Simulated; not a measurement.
**Optical response of NaNi2N2 (model structure)**

What colour and refractive index does NaNi2N2 (model structure) have at this level of theory? The structure is a model built here, which may or may not match a known phase. It was built so: All Li replaced by Na and P replaced by N in the I4/mmm structure of LiNi2P2.

Method: DFT, PBE+U, plane-wave PAW, default files, scalar-relativistic, independent-particle optical response without local fields.

In doubt: warnings of the run leave room for a lower electronic state, so energies may not be the lowest and differences between runs may mislead.

**1. The structure**

The structure is orthorhombic, space group Immm (No. 71). Conventional cell: a = 3.097 Å, b = 3.742 Å, c = 12.077 Å, α = 90.00°, β = 90.00°, γ = 90.00°. Nearest to Ni lie 1 N at 1.97 Å. Na has 8 N at 2.50 Å nearest. N has 1 N at 1.19 Å and 1 Ni at 1.97 Å and 4 Na at 2.50 Å nearest. All Li replaced by Na and P replaced by N in the I4/mmm structure of LiNi2P2. Farther neighbours and most contacts between anions are not listed. That group holds within 0.01 Å; judged at 0.001 Å it is Imm2 (No. 44).

As a file:

```cif
data_structure
_symmetry_space_group_name_H-M 'Immm'
_symmetry_Int_Tables_number 71
_cell_length_a 3.0967
_cell_length_b 3.7423
_cell_length_c 12.0771
_cell_angle_alpha 90.000
_cell_angle_beta 90.000
_cell_angle_gamma 90.000
_cell_volume 139.96
loop_
_atom_site_label
_atom_site_type_symbol
_atom_site_symmetry_multiplicity
_atom_site_Wyckoff_symbol
_atom_site_fract_x
_atom_site_fract_y
_atom_site_fract_z
_atom_site_occupancy
Ni1 Ni 4 j 0.00000 0.50000 0.21274 1
Na1 Na 2 b 0.50000 0.00000 0.00000 1
N1 N 4 j 0.00000 0.50000 0.04938 1
```

The relaxation below was cut short; later steps start from its lowest step, where forces are still under 0.25 eV/Å.

**2. Ground state and bands**

First the ground state: is it a metal or has it a gap?

This step: DFT, PBE+U, plane-wave PAW, default files, scalar-relativistic, ground state.

input.yaml

```yaml
crystal:
  lattice:
    - [-1.8711650195, 1.5483539973, 6.0385605847]
    - [1.8711650195, -1.5483539973, 6.0385605847]
    - [1.8711650195, 1.5483539973, -6.0385605847]
  atoms:
    - { symbol: Ni, position: [-0.0877085285, 0.7127370907, 0.1995543808], spin: 1.0 }
    - { symbol: Ni, position: [0.4868172901, 0.2872629093, 0.1995543808], spin: 1.0 }
    - { symbol: Na, position: [0.2003281448, 0.0, 0.2003281448] }
    - { symbol: "N", position: [0.7496659871, 0.5493844402, 0.2002815469] }
    - { symbol: "N", position: [0.6508971066, 0.4506155598, 0.2002815469] }
magnetization:
  spin_polarized: true
kpoints:
  mp_grid: { grid: [9, 9, 9] }
  band_path:
    path:
      - [[0.0, 0.0, 0.0], [-0.26643666, 0.26643666, -0.26643666], [-0.49243191, 0.49243191, -0.04044142], [-0.5, 0.5, 0.0], [-0.25, 0.75, -0.25], [0.0, 0.5, -0.5], [0.26643666, 0.73356334, -0.73356334], [0.5, 0.5, -0.5], [0.0, 0.0, 0.0], [-0.27400476, 0.27400476, 0.27400476], [0.0, 0.5, 0.0], [-0.25, 0.75, -0.25]]
      - [[-0.50756809, 0.50756809, 0.04044142], [-0.27400476, 0.27400476, 0.27400476]]
      - [[0.27400476, 0.72599524, -0.27400476], [0.5, 0.5, -0.5]]
    npoints: 5
scf:
  occupations: { method: fermi_dirac, width: 0.05 }
  n_extra_bands: 10
hamiltonian:
  xc: pbe
  pseudopotentials: { kind: paw }
  hubbard: [{ species: Ni, l: d, u_eff: 6.2 }]
output:
  forces: true
  stress: true
  populations: true
  write_bands: true
  write_density: true
  write_potential: true
  elf: true
  volumetric_format: npy
```

The run is started by

```sh
$ dft run input.yaml --threads 4 --pin off --max-ram 8192MiB --backend cpu --events-out ev --progress --plain --runs-dir out
```

Numbers of over 12 decimals in the logs are rounded to 6 here.

The program printed:

```text
basis.fft_grid_basis auto: the FFT boxes are laid along the combinations [[1, -1, 0], [0, 1, 0], [1, 0, 1]] of the cell's own vectors, 4.857, 6.509 and 3.097 Å long. The dense box has 36×45×24 points. Along the cell's own vectors, as sized, it would have 45×45×45, 2.34 times as many. Of the 4 symmetry operations that the crystal satisfies within crystal.symmetry.tolerance (time reversal apart; of a slab, those that k [...]
Ni: projections on atomic orbitals take those of the free atom [Ne] 3s2 3p6 3d8 4s2, of charge +0.00 (hamiltonian.pseudopotentials.projection_atoms); the dataset's partial waves leave at most 1.6e-6 of an orbital's norm unspanned inside its sphere
Na: projections on atomic orbitals take those of the free atom [He] 2s2 2p6 3s1, of charge +0.00 (hamiltonian.pseudopotentials.projection_atoms); the dataset's partial waves leave at most 1.8e-8 of an orbital's norm unspanned inside its sphere
N: projections on atomic orbitals take those of the free atom [He] 2s2 2p3, of charge +0.00 (hamiltonian.pseudopotentials.projection_atoms); the dataset's partial waves leave at most 9.3e-9 of an orbital's norm unspanned inside its sphere
scf.n_extra_bands = 10 over 28 filled bands (N_el = 55.0): the run solves 38 bands
Engine: dft, x86_64-unknown-linux-gnu
Pseudopotentials: kind: paw
Pseudopotential: Ni, paw, valence charge 18, recommended cutoff 420 eV (normal), Ni.paw
Pseudopotential: Na, paw, valence charge 9, recommended cutoff 420 eV (normal), Na.paw
Pseudopotential: N, paw, valence charge 5, recommended cutoff 420 eV (normal), N.paw
Functional definition: PBE
  parameter kappa = 0.804
  parameter beta = 0.066725
  exchange = pbe_x(kappa = kappa, mu = beta*pi^2/3)
  correlation = pbe_c(beta = beta)
Crystal: 5 atoms, lattice volume = 69.980 Å³
Basis set: ecut = 420 eV, 1363 PW (Γ), FFT grids on a1−a2, a2, a1+a3, exchange–correlation on 72×90×48 points (8 copies of the dense FFT grid, shifted against one another)
Bands: 38, of which v1, the nominal top of the filled ones, is band 28 counted from 1 (27 counted from 0)
Symmetry: 4 space group operations
Space group: Imm2 (ITA 44), of the structure as read, at distance tolerance 4.1e-5 Å
Magnetic group: BNS 44.229 (UNI 327), of the structure as read, at distance tolerance 4.1e-5 Å
k-points: 125 of 729 (time reversal used)
Non-local potential: Ni, projectors of the file, l = 0: 3, l = 1: 2, l = 2: 3, l = 3: 1
Non-local potential: Na, projectors of the file, l = 0: 3, l = 1: 2, l = 2: 1
Non-local potential: N, projectors of the file, l = 0: 2, l = 1: 2, l = 2: 1
PAW form: soft (Blöchl's): semilocal exchange-correlation on the pseudo side does not see the compensation charge
PAW one-centre angular grid: Ni, 590 points (default); XC on 64 Gauss nodes
PAW one-centre angular grid: Na, 110 points (default); XC on 64 Gauss nodes
PAW one-centre angular grid: N, 110 points (default); XC on 64 Gauss nodes
Initial density: superposition of atomic densities (chi_scale 0.1, normalization cell, long waves kept (reshape's long-wave potential 0.14 eV rms))
Starting moments: Σ|m| = 2 μB on 2 of 5 sites
Initial wavefunctions: pseudopotential atomic-orbital guess
Functional: x = pbe(κ = 0.804, μ = 0.219515), c = pbe(β = 0.066725)
SCF iter   1: F=—  HF=-13936.933293 eV  |F-HF|=—  |Δ(HF+E_count)|=         —  Δρ=2.19e-1 (↑9.41e-2 ↓2.19e-1)  dr2=6.33e1  dr2_m=2.86e0  M=0.297 μB ∫|m|=0.327 μB  β_m=0.30  ethr=3.10e-3  ⟨swp⟩=5.8  Hψ=35762  notcnv=0  defer=27
preconditioner: auto → Kerker (q_TF=auto, 2.621 Å⁻¹)  [metal: Δε(μ)=0.022 eV  Ē_g=16.480 eV  σ=0.050 eV  W_gap=0.11  n_scr=20 (ndim 8)  ℏωp=27.0 eV  f_vac=0.000  D(μ)=1.03/eV (n_scr^D=2)]
spin=Collinear: Kerker preconditioning applied to the charge; magnetization (m = ρ↑ − ρ↓) channel mixes plain (no charge-response kernel on spin).
SCF iter   2: F=—  HF=-13929.388288 eV  |F-HF|=—  |Δ(HF+E_count)|=    7.55e0  Δρ=5.75e-2 (↑3.52e-2 ↓5.75e-2)  dr2=1.31e1  dr2_m=4.65e-1  M=0.719 μB ∫|m|=0.832 μB  β_m=0.30  ethr=3.10e-3  ⟨swp⟩=3.1  Hψ=23063  notcnv=0  defer=1088
SCF iter   3: F=—  HF=-13927.798427 eV  |F-HF|=—  |Δ(HF+E_count)|=    1.59e0  Δρ=3.53e-2 (↑2.47e-2 ↓3.53e-2)  dr2=6.85e0  dr2_m=1.87e-1  M=0.791 μB ∫|m|=0.911 μB  β_m=0.30  ethr=3.10e-3  ⟨swp⟩=2.2  Hψ=13097  notcnv=0  defer=1028
SCF iter   4: F=—  HF=-13927.016370 eV  |F-HF|=—  |Δ(HF+E_count)|=   7.82e-1  Δρ=9.11e-2 (↑4.09e-2 ↓9.11e-2)  dr2=9.33e0  dr2_m=7.29e-1  M=1.753 μB ∫|m|=1.835 μB  β_m=1.00  ethr=3.10e-3  ⟨swp⟩=3.1  Hψ=18490  notcnv=0  defer=1016
SCF iter   5: F=—  HF=-13927.822708 eV  |F-HF|=—  |Δ(HF+E_count)|=   8.06e-1  Δρ=9.11e-2 (↑2.33e-2 ↓9.11e-2)  dr2=1.14e1  dr2_m=1.15e0  M=0.796 μB ∫|m|=0.920 μB  β_m=0.30  ethr=3.10e-3  ⟨swp⟩=3.0  Hψ=18308  notcnv=0  defer=695
SCF iter   6: F=—  HF=-13927.023500 eV  |F-HF|=—  |Δ(HF+E_count)|=   7.99e-1  Δρ=5.49e-2 (↑1.99e-2 ↓5.49e-2)  dr2=4.70e0  dr2_m=3.10e-1  M=0.954 μB ∫|m|=1.070 μB  β_m=0.30  ethr=3.10e-3  ⟨swp⟩=2.1  Hψ=13067  notcnv=0  defer=968
SCF iter   7: F=—  HF=-13927.028988 eV  |F-HF|=—  |Δ(HF+E_count)|=   5.49e-3  Δρ=4.29e-2 (↑1.98e-2 ↓4.29e-2)  dr2=3.72e0  dr2_m=1.10e-1  M=1.027 μB ∫|m|=1.125 μB  β_m=0.30  ethr=3.10e-3  ⟨swp⟩=2.0  Hψ=12164  notcnv=0  defer=905
SCF iter   8: F=—  HF=-13926.773363 eV  |F-HF|=—  |Δ(HF+E_count)|=   2.56e-1  Δρ=1.28e-2 (↑1.26e-2 ↓1.28e-2)  dr2=1.08e-1  dr2_m=5.87e-2  M=1.324 μB ∫|m|=1.425 μB  β_m=1.00  ethr=3.10e-3  ⟨swp⟩=2.4  Hψ=10298  notcnv=0  defer=905
SCF iter   9: F=—  HF=-13927.011681 eV  |F-HF|=—  |Δ(HF+E_count)|=   2.38e-1  Δρ=2.64e-2 (↑9.56e-3 ↓2.64e-2)  dr2=3.08e-1  dr2_m=1.57e-1  M=1.681 μB ∫|m|=1.764 μB  β_m=1.00  ethr=1.96e-4  ⟨swp⟩=2.7  Hψ=13644  notcnv=0  defer=687
SCF iter  10: F=—  HF=-13927.337705 eV  |F-HF|=—  |Δ(HF+E_count)|=   3.26e-1  Δρ=2.15e-2 (↑8.49e-3 ↓2.15e-2)  dr2=3.04e-1  dr2_m=4.57e-2  M=1.879 μB ∫|m|=1.949 μB  β_m=1.00  ethr=1.96e-4  ⟨swp⟩=2.5  Hψ=13822  notcnv=0  defer=687
[...]
spin-set hold released at iteration 15 (site moments' squared step at or under half its running peak, from the soft ceiling on): the magnetisation degrees of freedom join the quasi-Newton model from the next iteration; the mixer history was flushed
[...]
SCF iter  25: F=—  HF=-13928.616791 eV  |F-HF|=—  |Δ(HF+E_count)|=   2.50e-5  Δρ=2.68e-5 (↑2.03e-5 ↓2.68e-5)  dr2=1.22e-6  dr2_m=8.38e-8  M=2.148 μB ∫|m|=2.190 μB  β_m=1.00  ethr=3.88e-9  ⟨swp⟩=3.0  Hψ=19558  notcnv=0  defer=779
SCF iter  26: F=—  HF=-13928.616792 eV  |F-HF|=—  |Δ(HF+E_count)|=   7.92e-7  Δρ=1.02e-5 (↑7.65e-6 ↓1.02e-5)  dr2=1.46e-7  dr2_m=1.44e-8  M=2.149 μB ∫|m|=2.190 μB  β_m=1.00  ethr=2.22e-9  ⟨swp⟩=2.3  Hψ=16047  notcnv=0  defer=779
iter 27 met the thresholds in force, and the SCF goes on: an eigenvalue changes by 1.12 meV, over its tolerance of 0.50 meV (output.eigenvalues, Limitations)
SCF iter  27: F=-13928.616792 eV  HF=-13928.616792 eV  |F-HF|=5.04e-8  |Δ(HF+E_count)|=   6.11e-8  Δρ=6.09e-6 (↑5.59e-6 ↓6.09e-6)  dr2=5.52e-8  dr2_m=3.71e-9  M=2.149 μB ∫|m|=2.190 μB  β_m=1.00  ethr=1.82e-10  ⟨swp⟩=14.5  Hψ=68182  notcnv=0
SCF iter  28: F=-13928.616792 eV  HF=-13928.616792 eV  |F-HF|=2.23e-9  |Δ(HF+E_count)|=   2.44e-9  Δρ=1.74e-6 (↑1.07e-6 ↓1.74e-6)  dr2=1.06e-9  dr2_m=9.08e-10  M=2.149 μB ∫|m|=2.191 μB  ethr=1.00e-10  ⟨swp⟩=5.6  Hψ=51257  notcnv=0
SCF 1 converged in 28 iterations: F = -13928.616792 eV  dr2 = 1.06e-9
  greatest PAW one-centre occupation: 1.002 electrons in one spin orbital (limit 2), on the Ni atom at site 0 (counted from 0), in its partial waves of l = 1
Symmetry: 2 space group operations
k-points: 205 of 729 (time reversal used)
Initial density: read from a saved state, or passed on in memory by an earlier SCF of this step, an earlier step, the calling program or the single point that the run made first
Starting moments: Σ|m| = 2 μB on 2 of 5 sites; this step starts from the density that it was given
Initial wavefunctions: those read from a saved state, or passed on in memory by an earlier step or the calling program
iter 1 solved again at ethr=1.93e-12 eV; its pass at ethr=1.82e-6 eV (dr2=1.06e-9 eV) is discarded
SCF iter   1: F=—  HF=-13928.616792 eV  |F-HF|=—  |Δ(HF+E_count)|=         —  Δρ=1.74e-6 (↑1.07e-6 ↓1.74e-6)  dr2=1.06e-9  dr2_m=9.08e-10  M=2.149 μB ∫|m|=2.191 μB  ethr=1.93e-12  ⟨swp⟩=1.0  Hψ=68593  notcnv=0
preconditioner: auto → Kerker (q_TF=auto, 2.621 Å⁻¹)  [metal: Δε(μ)=0.001 eV  Ē_g=15.404 eV  σ=0.050 eV  W_gap=0.01  n_scr=20 (ndim 8)  ℏωp=27.0 eV  f_vac=0.054  D(μ)=1.79/eV (n_scr^D=12)]
spin=Collinear: Kerker preconditioning applied to the charge; magnetization (m = ρ↑ − ρ↓) channel mixes plain (no charge-response kernel on spin).
SCF iter   2: F=—  HF=-13928.615196 eV  |F-HF|=—  |Δ(HF+E_count)|=   1.60e-3  Δρ=3.54e-4 (↑1.90e-4 ↓3.54e-4)  dr2=7.18e-5  dr2_m=8.31e-6  M=2.149 μB ∫|m|=2.190 μB  ethr=1.82e-6  ⟨swp⟩=1.0  Hψ=58990  notcnv=0
SCF iter   3: F=—  HF=-13928.616793 eV  |F-HF|=—  |Δ(HF+E_count)|=   1.60e-3  Δρ=7.96e-5 (↑7.96e-5 ↓6.16e-5)  dr2=8.61e-6  dr2_m=1.23e-7  M=2.149 μB ∫|m|=2.190 μB  ethr=3.82e-7  ⟨swp⟩=1.0  Hψ=37183  notcnv=0
SCF iter   4: F=-13928.616792 eV  HF=-13928.616792 eV  |F-HF|=2.22e-8  |Δ(HF+E_count)|=   1.48e-6  Δρ=5.33e-6 (↑4.37e-6 ↓5.33e-6)  dr2=5.13e-8  dr2_m=4.53e-9  M=2.149 μB ∫|m|=2.191 μB  ethr=1.82e-10  ⟨swp⟩=2.0  Hψ=43965  notcnv=0
SCF 2 converged in 4 iterations: F = -13928.616792 eV  dr2 = 5.13e-8
  greatest PAW one-centre occupation: 1.002 electrons in one spin orbital (limit 2), on the Ni atom at site 1 (counted from 0), in its partial waves of l = 1
an SCF along what the orbitals of the run's state read of its open shells (or to have them read: on a GPU, or by another smearing), with 2 of the crystal's symmetry operations given up (205 k-points in place of 125), reached no lower state that the run goes on to. This is no proof of a minimum
WARN: an SCF from antiferromagnetic starting moments (-1.00, 1.00, 0.00, 0.00, 0.00 Bohr magnetons, atom by atom) was not made, by what the run has read of turns of its moments that order reads lower: the deck asks for what bars it, or types moments that do (magnetization.spin_polarized, in the input reference, names some of the keys), or the run goes by scf.lower_state_search: light, the default, which as a rule tries one only behind a close that has lost an order of both signs, or on which an open d or half-filled 4f shell of a PAW file has lost a moment that was set nearer to Hund's than to what is left; [rest of the remark cut]
NSCF: frozen V_eff on 68 k-points
SCF converged after 28 iterations
an eigenvalue changed by more than its tolerance at an iteration that met the thresholds in force, so the SCF went on 1 time: the last check found none over its tolerance
Magnetization: 2.1490 μB (28.5745 up, 26.4255 down)
Absolute magnetization: 2.1879 μB (∫|ρ↑−ρ↓|, with the PAW one-centre terms)
Spin contamination: 0.0142 ħ² per cell (⟨S²⟩ above its minimum at these occupations)
Per-site moments (μB) at R_I (Å): [(0.921299, 0.813793), (0.921299, 0.813793), (0.00251216, 1.031574), (0.017983, 0.492048), (0.017983, 0.492048)]
Free energy (F): -13928.616792 eV
Harris-Foulkes:  -13928.616792 eV  (|F-HF|=2.23e-9)
Internal energy: -13928.602236 eV  (E = F + TS)
E sigma→0 (E₀):  -13928.609514 eV
Entropy (-TS):   -0.014556 eV (-2.911 meV/atom)
Fermi energy:    8.544361 eV
--- Per-component energies (eV) ---
  E_band       = -1138.111395
  E_kinetic    = 940.369324
  E_local      = -11347.550111  (includes V_loc(G=0)·N_el)
  E_nonlocal   = 1504.081164
  E_hartree    = 4692.711206
  E_xc         = -320.844326
  E_vxc        = -410.616310  (∫ρ·V_xc dr)
  E_hubbard    = 1.799667  (on-site DFT+U / exact-exchange correction)
  E_vhub       = -50.864343  (the Hubbard potential's part of the band-sum identity)
  E_paw        = -3794.617540  (= ΣΔE_a)
  E_vpaw       = -1158.953453  (= ΣTr[D̂ρ^β])
  E_aug_tail   = 0.001166  (compensation charges beyond the density's cutoff)
  E_ewald      = -5604.552786
  E_smearing   = -0.014556  (= −TS)
  E_closure    = -0.000000  (closes the sum)
  Σ components = -13928.616792   (vs F -13928.616792, Δ=0.00e0)
--- Forces (eV/Å), atoms counted from 1 ---
  atom   1  Ni     0.00000000     0.00113403    -0.00734701
  atom   2  Ni     0.00000000     0.00113403     0.00734701
  atom   3  Na     0.00000000    -0.00056605     0.00000000
  atom   4  N      0.00000000    -0.00085372    -0.05053762
  atom   5  N      0.00000000    -0.00085372     0.05053762
  max |Σ_I F_I| component: 5.43e-6 eV/Å
--- Stress (GPa, compression-positive) ---
        0.142875       0.000000       0.000000
        0.000000      -0.008852       0.000000
        0.000000       0.000000      -0.028642
  P = ⅓ Tr σ = 0.0351 GPa (0.351 kbar)
--- Band table (eV; the first three rows and the last of 250) ---
  k-point 0 ↑: bands = [... 24 lower, 4.6694, 5.4369, 6.1040, 6.4652, 8.5663, 9.7364, 11.5030, 11.7041, ... 6 higher]
  k-point 1 ↑: bands = [... 24 lower, 4.8208, 5.4645, 5.9229, 6.5025, 8.4854, 9.4560, 11.9222, 12.1486, ... 6 higher]
  k-point 2 ↑: bands = [... 24 lower, 5.0252, 5.4099, 5.5248, 6.8079, 8.3534, 8.9015, 12.5144, 13.2233, ... 6 higher]
  k-point 124 ↓: bands = [... 24 lower, 6.2176, 6.8865, 9.1630, 9.2653, 9.9822, 11.9810, 12.5975, 13.5049, ... 6 higher]
Occupation matrices written to <dir>
--- Löwdin populations: 5 sites ---
  site symbol       q [e]    m [muB]
     0     Ni     17.6904     1.0055
     1     Ni     17.6904     1.0055
     2     Na      8.2978     0.0170
     3      N      5.3999     0.0551
     4      N      5.3999     0.0551
  spilling = 0.009484 (of n_electrons = 55.000000)
```

Run time: 56 s. Hardware: 4 threads of Intel Xeon 6975P-C (Granite Rapids), shared host; peak memory 3 GiB.

Read-outs, printed or worked out from the files:

| Item | Value |
| --- | --- |
| free energy | -13928.6168 eV |
| Fermi energy | 8.544 eV |
| magnetization | 2.149 μB |
| absolute magnetization | 2.188 μB |
| site moments | 0.9213, 0.9213, 0.002512, 0.01798, 0.01798 μB |
| electrons | 55 |
| symmetry operations | 4 |
| pressure | 0.03513 GPa |
| volume | 69.98 Å³ |
| gap on the path | 0 eV |

There are states at the Fermi level within the smearing, so the occupations stay smeared and the carriers get a Drude term. The cell is left with a pressure of 0.0 GPa and forces up to 0.05 eV/Å after its relaxation.

Both spins together. Electronic bands along the path, in eV, zero at the Fermi level; # counts the bands kept:

| point | #26 | #27 | #28 | #29 | #30 | #31 | #32 | #33 |
| --- | --- | --- | --- | --- | --- | --- | --- | --- |
| Γ | -2.30 | -2.08 | -1.61 | 0.02 | 0.15 | 1.10 | 1.19 | 1.27 |
| 0.40 of the way | -2.11 | -2.02 | -1.91 | 0.27 | 0.29 | 0.31 | 0.48 | 2.02 |
| X | -2.35 | -1.52 | -1.17 | 0.52 | 0.73 | 0.85 | 0.90 | 1.06 |
| 0.40 of the way | -2.43 | -1.43 | -1.14 | 0.43 | 0.59 | 0.89 | 1.20 | 1.36 |
| L | -2.24 | -1.25 | -1.16 | 0.01 | 0.19 | 1.89 | 1.97 | 2.68 |
| 0.40 of the way | -2.25 | -1.23 | -1.14 | 0.00 | 0.18 | 1.84 | 1.92 | 2.96 |
| T | -2.25 | -1.21 | -1.13 | 0.00 | 0.18 | 1.81 | 1.89 | 3.18 |
| 0.40 of the way | -2.25 | -1.13 | -1.05 | -0.14 | 0.02 | 1.98 | 2.07 | 3.09 |
| W | -2.25 | -0.89 | -0.78 | -0.48 | -0.35 | 2.51 | 2.62 | 2.64 |
| 0.60 of the way | -2.44 | -1.15 | -0.90 | -0.06 | 0.16 | 0.90 | 1.17 | 1.70 |
| R | -2.41 | -1.31 | -1.00 | -0.05 | 0.30 | 0.72 | 0.89 | 1.47 |
| 0.40 of the way | -2.39 | -1.37 | -1.04 | 0.08 | 0.42 | 0.73 | 0.90 | 1.38 |
| X1 | -2.35 | -1.52 | -1.17 | 0.52 | 0.73 | 0.85 | 0.90 | 1.06 |
| 0.40 of the way | -2.45 | -2.03 | -1.99 | 0.61 | 0.65 | 0.73 | 0.82 | 1.54 |
| Z | -2.44 | -2.30 | -1.61 | 0.50 | 0.61 | 0.67 | 1.34 | 1.43 |
| 0.40 of the way | -2.44 | -2.30 | -1.61 | 0.33 | 0.48 | 0.74 | 1.29 | 1.38 |
| Γ | -2.30 | -2.08 | -1.61 | 0.02 | 0.15 | 1.10 | 1.19 | 1.27 |
| 0.40 of the way | -2.41 | -2.10 | -1.82 | -0.63 | -0.52 | 1.25 | 1.34 | 1.84 |
| Y | -2.41 | -2.23 | -2.13 | -0.78 | -0.51 | 0.63 | 0.78 | 1.36 |
| 0.40 of the way | -2.27 | -2.27 | -2.01 | -1.05 | -0.78 | 0.78 | 0.91 | 1.36 |
| S | -2.33 | -2.05 | -1.83 | -1.38 | -1.09 | 0.95 | 1.04 | 1.36 |
| 0.60 of the way | -2.62 | -0.95 | -0.73 | -0.55 | -0.41 | 0.97 | 1.23 | 1.54 |
| W | -2.25 | -0.89 | -0.78 | -0.48 | -0.35 | 2.51 | 2.62 | 2.64 |
| jump to L1 | -2.24 | -1.25 | -1.16 | 0.01 | 0.19 | 1.89 | 1.97 | 2.68 |
| 0.40 of the way | -2.66 | -1.51 | -1.30 | 0.23 | 0.36 | 0.69 | 0.96 | 1.34 |
| Y | -2.41 | -2.23 | -2.13 | -0.78 | -0.51 | 0.63 | 0.78 | 1.36 |

Spin density in the ac plane of the conventional cell at fractional y = 0.000, with atoms of Ni and Na and N within 0.2 Å of it.

Ten even steps from '0' (0.0 e/Å³) to '9' (3.4 e/Å³), each cell a mean:
```
00000000000000
00000000000000
00000000000000
00000000000000
00000000000000
00000023100000
00000169400000
00000047300000
00000000000000
00000000000000
00000000000000
00000000000000
00000000000000
00000000000000
00000000000000
00000011100000
00000159400000
00000158300000
00000011000000
00000000000000
00000000000000
00000000000000
00000000000000
00000000000000
```

Electrostatic potential energy in the ac plane of the conventional cell at fractional y = 0.000, with atoms of Ni and Na and N within 0.2 Å of it. With pseudopotentials it is smooth inside the atoms' cores, unlike the true potential.

Values in eV, 24 rows by 14 columns, each cell a mean:
```
  8   7   6   3  -6 -27 -45 -50 -42 -19  -3   4   6   8
 10   9   8   7   6   3   1   0   1   4   6   8   9   9
 11  11  11  10  10   9   9   9   9  10  10  11  11  11
 12  12  12  12  11  11  11  11  11  11  11  12  12  12
 12  12  12  11  10   8   6   5   6   8  10  11  12  12
 12  12  10   6  -4 -18 -30 -34 -28 -14   0   7  11  12
 11  10   7  -4 -26 -49 -60 -61 -58 -42 -20   0   9  11
 11  11   8   1 -16 -37 -50 -54 -48 -31 -11   3   9  11
 12  11  10   9   5  -1  -6  -8  -5   1   6   9  11  12
 12  11  11   9   5  -6 -16 -20 -14  -2   7  10  11  11
 11  10   9   5 -11 -40 -57 -60 -54 -30  -5   7  10  10
 10  10   9   6  -3 -24 -42 -49 -39 -16   1   7   9  10
 10  10   9   5  -8 -33 -51 -56 -48 -25  -3   7   9  10
 11  11  10   7  -7 -32 -48 -53 -46 -23  -1   8  10  11
 12  12  11  10   7   2  -3  -5  -2   4   8  10  11  12
 12  11  10   7   1 -11 -20 -23 -18  -7   3   8  10  11
 11  10   7  -3 -23 -46 -57 -60 -56 -39 -17   1   9  11
 12  11   8  -1 -21 -43 -55 -59 -53 -36 -15   2   9  11
 12  12  11   8   3  -6 -13 -16 -12  -3   5   9  11  12
 12  12  12  11  11  10   9   9   9  10  11  12  12  12
 12  12  12  11  11  11  11  10  11  11  11  12  12  12
 11  11  10  10   9   8   8   7   8   8   9  10  10  11
  9   9   8   6   3  -3  -9 -12  -8  -1   4   6   8   9
  8   7   5   2 -11 -39 -57 -60 -55 -29  -6   3   6   7
```

[end of part 1 of 2]

[Logs are printed without paths, hosts, clocks, repeated set-up lines and the standing remarks that a program may print on its own settings, such as how far it seeks lower states.]

[Hosts, paths, dates, database ids (printed as entryN), source tags and the programs' standing remarks are cut or masked in the printed files.]
